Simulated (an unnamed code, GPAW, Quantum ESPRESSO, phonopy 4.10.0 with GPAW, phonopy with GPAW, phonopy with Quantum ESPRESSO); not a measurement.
# C (P6/mmm): frozen phonons in the unit cell, part 2 of 2

Wanted: relaxed cell and Γ modes of C (P6/mmm), from more than one program.

Quantum ESPRESSO 7.5; DFT LDA, plane waves, GBRV ultrasoft pseudopotentials (first level; the others are named where they enter).

So far, highest optical zone-centre mode (no LO-TO term) (cm⁻¹): step 5 (from forces to phonons, Quantum ESPRESSO LDA (own cell)) 1585; step 7 (force constants by phonopy, GPAW LDA) 1591.

## (9) Displaced cells, GPAW LDA dzp

Atomic orbitals (dzp) on a grid make a smaller and less complete basis than plane waves. In this tall cell the chosen directions point almost along c, so the in-plane shifts are only some thousandths of an Å and the in-plane and shear modes carry more noise.

This step: DFT LDA, scalar-relativistic, numerical atomic orbitals (dzp), GPAW PAW setups (GPAW 26.7.0).

Contents of forces.py:

```python
import os
import numpy as np
from ase.io import read, write
from gpaw import GPAW, FermiDirac
from glob import glob
from ase.parallel import parprint, world

def calculator(label):
    return GPAW(mode='lcao', basis='dzp', h=0.14, xc='LDA', kpts={'size': (21, 21, 1), 'gamma': True},
                occupations=FermiDirac(0.1), convergence={'density': 1e-7}, maxiter=200, txt=label + '.txt')

forces = []
for name in sorted(glob('POSCAR-*')):
    atoms = read(name, format='vasp')
    atoms.calc = calculator(name.replace('POSCAR', 'disp'))
    forces.append(atoms.get_forces())
    parprint(name, 'energy', round(atoms.get_potential_energy(), 6), 'eV  largest force', round(float(abs(forces[-1]).max()), 5), 'eV/A', flush=True)
if world.rank == 0:
    np.save('forces.npy', np.array(forces))
```

Contents of POSCAR:

```
C 
 1.0000000000000000
     2.4440114733603013    0.0000000000000000    0.0000000000000000
    -1.2220057116801508    2.1165760375044118    0.0000000000000000
     0.0000000000000000    0.0000000000000000   20.0000000000000000
 C  
   2
Direct
  0.3333333333333333  0.6666666666666666  0.5000000000000000
  0.6666666666666666  0.3333333333333333  0.5000000000000000
```

Contents of displace.py:

```python
import phonopy
from phonopy.interface.calculator import read_crystal_structure, write_supercells_with_displacements

cell, info = read_crystal_structure('POSCAR', interface_mode='vasp')
ph = phonopy.Phonopy(cell, supercell_matrix=[1, 1, 1], primitive_matrix='P')
ph.generate_displacements(distance=0.02)
write_supercells_with_displacements('vasp', ph.supercell, ph.supercells_with_displacements)
ph.save('phonopy_disp.yaml')
print(len(ph.supercells_with_displacements), 'displaced supercells of', len(ph.supercell), 'atoms')
```

The run is started by

```bash
python displace.py
mpirun -n 2 gpaw python forces.py
```

The log of the run:

```text
POSCAR-001 energy -19.742824 eV  largest force 0.34149 eV/A
```

Worked out from the results:

```yaml
net_force_left_over_by_displaced_cell: 0.00926 eV/Å
```

The largest force component is 0.34 eV/Å.

## (10) From forces to phonons, GPAW LDA dzp

Contents of phonons.py:

```python
import numpy as np
import phonopy

ph = phonopy.load('phonopy_disp.yaml', produce_fc=False, is_nac=False)
f = np.load('forces.npy')
ph.forces = f - f.mean(axis=1, keepdims=True)
ph.produce_force_constants()
ph.symmetrize_force_constants()
ph.run_qpoints([[0, 0, 0]])
print('THz', np.round(ph.qpoints.frequencies[0], 3))
ph.set_irreps([0, 0, 0], degeneracy_tolerance=0.05)
ph.show_irreps()
```

The run is started by

```bash
python phonons.py
```

The log of the run:

```text
THz [-0.     0.     0.    26.278 48.946 48.946]

-------------------------------
  Irreducible representations
-------------------------------
q-point: [0. 0. 0.]
Point group: 6/mmm
Point group at q-point: 6/mmm

Original rotation matrices:

     1         2         3         4         5         6
 --------  --------  --------  --------  --------  --------
  1  0  0  -1  0  0   1 -1  0  -1  1  0   0 -1  0   0  1  0
  0  1  0   0 -1  0   1  0  0  -1  0  0   1 -1  0  -1  1  0
  0  0  1   0  0 -1   0  0  1   0  0 -1   0  0  1   0  0 -1

     7         8         9        10        11        12
 --------  --------  --------  --------  --------  --------
[...]
13        14        15        16        17        18
 --------  --------  --------  --------  --------  --------
[...]
19        20        21        22        23        24
[...]
Transformation matrix:

 1.000  0.000  0.000
 0.000  1.000  0.000
 0.000  0.000  1.000

Rotation matrices after transformation matrix:

     E         i        C6        S3        C3        S6
[...]
C2        sgh       C3        S6        C6        S3
[...]
C2''       sgv       C2'       sgd      C2''       sgv
 --------  --------  --------  --------  --------  --------
[...]
C2'       sgd      C2''       sgv       C2'       sgd
 --------  --------  --------  --------  --------  --------
[...]
1  0  0  -1  0  0   1 -1  0  -1  1  0   0 -1  0   0  1  0
  0  0 -1   0  0  1   0  0 -1   0  0  1   0  0 -1   0  0  1

Character table:

  1 (  -0.000): Not found. Try adjusting tolerance value in IRREPS.
    ( 3,   0.0) ( 3, 180.0) ( 2,   0.0) ( 2, 180.0) ( 0,   0.0) ( 0,   0.0)
    ( 1, 180.0) ( 1,   0.0) ( 0,   0.0) ( 0,   0.0) ( 2,   0.0) ( 2, 180.0)
    ( 1, 180.0) ( 1,   0.0) ( 1, 180.0) ( 1,   0.0) ( 1, 180.0) ( 1,   0.0)
[...]
4 (  26.278): B1g
[...]
5 (  48.946): E2g
[...]
( 0,   0.0) ( 0,   0.0) ( 0,   0.0) ( 0,   0.0) ( 0,   0.0) ( 0,   0.0)
    ( 0,   0.0) ( 0,   0.0) ( 0,   0.0) ( 0,   0.0) ( 0,   0.0) ( 0,   0.0)
```

Worked out from the results:

```yaml
highest_optical_zone_centre_mode_no_lo_to_term: 1633 cm⁻¹
lowest_optical_zone_centre_mode: 876.5 cm⁻¹
```

No LO-TO term; unit eigenvectors of the mass-weighted matrix. Modes at Γ:

```
mode  frequency (cm⁻¹)
   1               0.0
   2               0.0
   3               0.0
   4             876.5
   5            1632.7
   6            1632.7
```

Displacements in mode 4 (876.5 cm⁻¹), the largest set to 1:
```
C1   0.00  0.00  1.00
C2   0.00  0.00 -1.00
```

Displacements in mode 6 (1632.7 cm⁻¹), the largest set to 1:
```
C1   0.00  1.00  0.00
C2   0.00 -1.00  0.00
```

The highest optical mode goes from 1585 cm⁻¹ in the first level to 1633 cm⁻¹ in the same cell.

## (11) Side by side: Quantum ESPRESSO LDA GBRV ultrasoft 45 (own cell) and GPAW LDA dzp

Modes are paired by rank here, not by symmetry.

Worked out from the results:

```
root-mean-square difference : 41.19 cm⁻¹
largest difference          : 47.64 cm⁻¹
```

Mode numbers are those of the first run; the acoustic modes at Γ are left out. Frequencies side by side, by row:

```
q (reciprocal lattice)  mode  Quantum ESPRESSO LDA GBRV ultrasoft 45 (own cell) (cm⁻¹)  GPAW LDA dzp (cm⁻¹)
                 0 0 0     4                                                       900                876.5
                 0 0 0     5                                                      1585                 1633
                 0 0 0     6                                                      1585                 1633
```

The largest difference on the solved modes is 47.6 cm⁻¹, 3.0 % of the first level's highest frequency, between 1585 and 1633 cm⁻¹ as paired by rank.

## (12) Displaced cells: too few iterations

One setting is spoiled on purpose, to see what the program and the frequencies make of it.

forces.py, as its differences from that of step 9:

```diff
@@ -8,4 +8,4 @@
 def calculator(label):
-    return GPAW(mode='lcao', basis='dzp', h=0.14, xc='LDA', kpts={'size': (21, 21, 1), 'gamma': True},
-                occupations=FermiDirac(0.1), convergence={'density': 1e-7}, maxiter=200, txt=label + '.txt')
+    return GPAW(mode='lcao', basis='dzp', h=0.18, xc='LDA', kpts={'size': (21, 21, 1), 'gamma': True},
+                occupations=FermiDirac(0.1), convergence={'density': 1e-7}, maxiter=4, txt=label + '.txt')
```

POSCAR is that of step 9.

displace.py is that of step 9.

The run is started by

```bash
python displace.py
mpirun -n 2 gpaw python forces.py
```

The log of the run:

```text
rank=1 L00: rank=1 L33: gpaw.KohnShamConvergenceError
GPAW CLEANUP (node 0): <class 'gpaw.KohnShamConvergenceError'> occurred.  Calling MPI_Abort!
GPAW CLEANUP (node 1): <class 'gpaw.KohnShamConvergenceError'> occurred.  Calling MPI_Abort!
  Proc: [[21043,1],0]
  Errorcode: 42

NOTE: invoking MPI_ABORT causes Open MPI to kill all MPI processes.
You may or may not see output from other processes, depending on
exactly when Open MPI kills them.

"abort". This may have caused other processes in the application to be
terminated by signals sent by prterun (as reported here).
```

The run stopped without converging: “Errorcode: 42”.

The fault: too few iterations.

The loop was cut before its tolerance; more steps or better mixing are needed.

## (13) All levels side by side

Results are set side by side.

Optical modes at the zone centre, no LO-TO term. Levels:

```
                                            level  volume (Å³/atom)  highest (cm⁻¹)  median (cm⁻¹)  lowest optical (cm⁻¹)  imaginary modes
Quantum ESPRESSO LDA GBRV ultrasoft 45 (own cell)             51.73            1585           1585                    900                0
                                     GPAW LDA 650             51.73            1591           1591                  895.5                0
                                     GPAW LDA dzp             51.73            1633           1633                  876.5                0
```

The highest mode spans 1585.0 to 1632.7 cm⁻¹ over the rows.

## (14) Summary of results

| Property | Result |
| --- | --- |
| space group after relaxation | P6/mmm |
| highest and lowest optical mode, Quantum ESPRESSO LDA GBRV ultrasoft 45 (own cell) | 1585 and 900 cm⁻¹ |
| highest and lowest optical mode, GPAW LDA 650 | 1591 and 896 cm⁻¹ |
| highest and lowest optical mode, GPAW LDA dzp | 1633 and 876 cm⁻¹ |
| highest optical zone-centre mode (no LO-TO term) (first level) | 1585 cm⁻¹ |

**Reading.** With Quantum ESPRESSO LDA the optical modes of C at the zone centre run from 900 to 1585 cm⁻¹, so it is stable at Γ. In the first level's cell, GPAW LDA 650 misses Quantum ESPRESSO LDA GBRV ultrasoft 45 by 0.37 %, and GPAW LDA dzp, the farthest, misses it by 2.6 % of its highest frequency (root mean square). GPAW LDA 650 and GPAW LDA dzp stand 2.2 % apart by the same measure. Where modes are paired by rank, a crossing of modes can hide larger changes than these shares show. No row of the table has an imaginary mode at the zone centre; other wavevectors were not solved. These are harmonic frequencies at zero temperature: anharmonic shifts and linewidths and thermal expansion are left out. The sheet is repeated along c with vacuum between and no cut of the Coulomb interaction. In a metal the frequencies hang on the k mesh and the smearing, most of all near Kohn anomalies. The unnamed code's run uses PAW files made for PBE under another functional. The sheet was typed on a prototype. The electrons are smeared by 0.1 eV in the forces, which acts like an electron temperature; in a metal or semimetal, modes can move by several per cent with it and with the k mesh.

[Host names and launcher messages were left out of these logs when they were recorded.]

[Logs are printed without paths, hosts, clocks, repeated set-up lines and the standing remarks that a program may print on its own settings, such as how far it seeks lower states.]

[Hosts, paths, dates, database ids (printed as entryN), source tags and the programs' standing remarks are cut or masked in the printed files.]
